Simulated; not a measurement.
Computed results, one entry a study.

```cif
data_v10se15s3
_symmetry_space_group_name_H-M 'P 1'
_symmetry_Int_Tables_number 1
_cell_length_a 21.6394
_cell_length_b 20.0800
_cell_length_c 13.1600
_cell_angle_alpha 90.000
_cell_angle_beta 90.000
_cell_angle_gamma 90.000
_cell_volume 5718.27
loop_
_atom_site_label
_atom_site_type_symbol
_atom_site_fract_x
_atom_site_fract_y
_atom_site_fract_z
_atom_site_occupancy
V1 V 0.27419 0.31954 0.46974 1
Se2 Se 0.29334 0.29823 0.63028 1
Se3 Se 0.32466 0.24833 0.37638 1
V4 V 0.37962 0.33223 0.50690 1
Se5 Se 0.42615 0.22870 0.57751 1
S6 S 0.45700 0.34115 0.38907 1
Se7 Se 0.30758 0.42698 0.43042 1
V8 V 0.38912 0.48283 0.50140 1
Se9 Se 0.41377 0.40921 0.63307 1
Se10 Se 0.45997 0.49737 0.37338 1
Se11 Se 0.38783 0.58241 0.57544 1
Se12 Se 0.45640 0.66768 0.37605 1
V13 V 0.50416 0.28122 0.50161 1
Se14 Se 0.54829 0.34257 0.63215 1
S15 S 0.58636 0.23792 0.43359 1
V16 V 0.62792 0.34252 0.50633 1
S17 S 0.69181 0.27904 0.62010 1
Se18 Se 0.72160 0.32911 0.37456 1
V19 V 0.49779 0.41824 0.50485 1
Se20 Se 0.53509 0.50113 0.63215 1
Se21 Se 0.58339 0.41422 0.37661 1
V22 V 0.60804 0.48679 0.50427 1
Se23 Se 0.68839 0.43742 0.57812 1
V24 V 0.49427 0.57387 0.50455 1
Se25 Se 0.51125 0.66971 0.63122 1
Se26 Se 0.60663 0.59036 0.43161 1
V27 V 0.53867 0.67721 0.47106 1
V28 V 0.68567 0.24874 0.46960 1
_calc_subject 'Relaxing 1T-VSe2 triangular flake, bare edges, S on Se sites (28 atoms)'
_calc_method 'Kohn-Sham DFT, LDA, PAW (set soft_2), plane waves'
_calc_program 'unnamed code'
_calc_settings_of_one_run 'cutoff 420 eV, 1×1×1 k-mesh, Fermi-Dirac occupations, smearing width 0.025 eV'
_calc_cost '3 runs, 16 min in all on 4 threads of Arm Neoverse V1, shared host (the runs of this entry)'
_calc_notes 'This run has no spin polarisation, although V can carry a moment. The program’s warnings: xc potential rough in thin density. The main run has no spin polarisation, so moments on V can’t form in it, and no Hubbard term.'
_calc_energy_change_in_the_relaxation '-691.1 meV/atom'
_calc_r_m_s_displacement '0.764 Å'
_calc_largest_displacement '1.845 Å'
_calc_free_energy_per_atom '-3998.9172 eV/atom'
_calc_r_m_s_force_component '0.0064 eV/Å'
_calc_spacing_of_highest_filled_and_lowest_empty_level '0.2979 eV'
_calc_wall_time_of_the_3_dft_runs '16 min'
```

[Logs are printed without paths, hosts, clocks, repeated set-up lines and the standing remarks that a program may print on its own settings, such as how far it seeks lower states.]

[Hosts, paths, dates, database ids (printed as entryN), source tags and the programs' standing remarks are cut or masked in the printed files.]
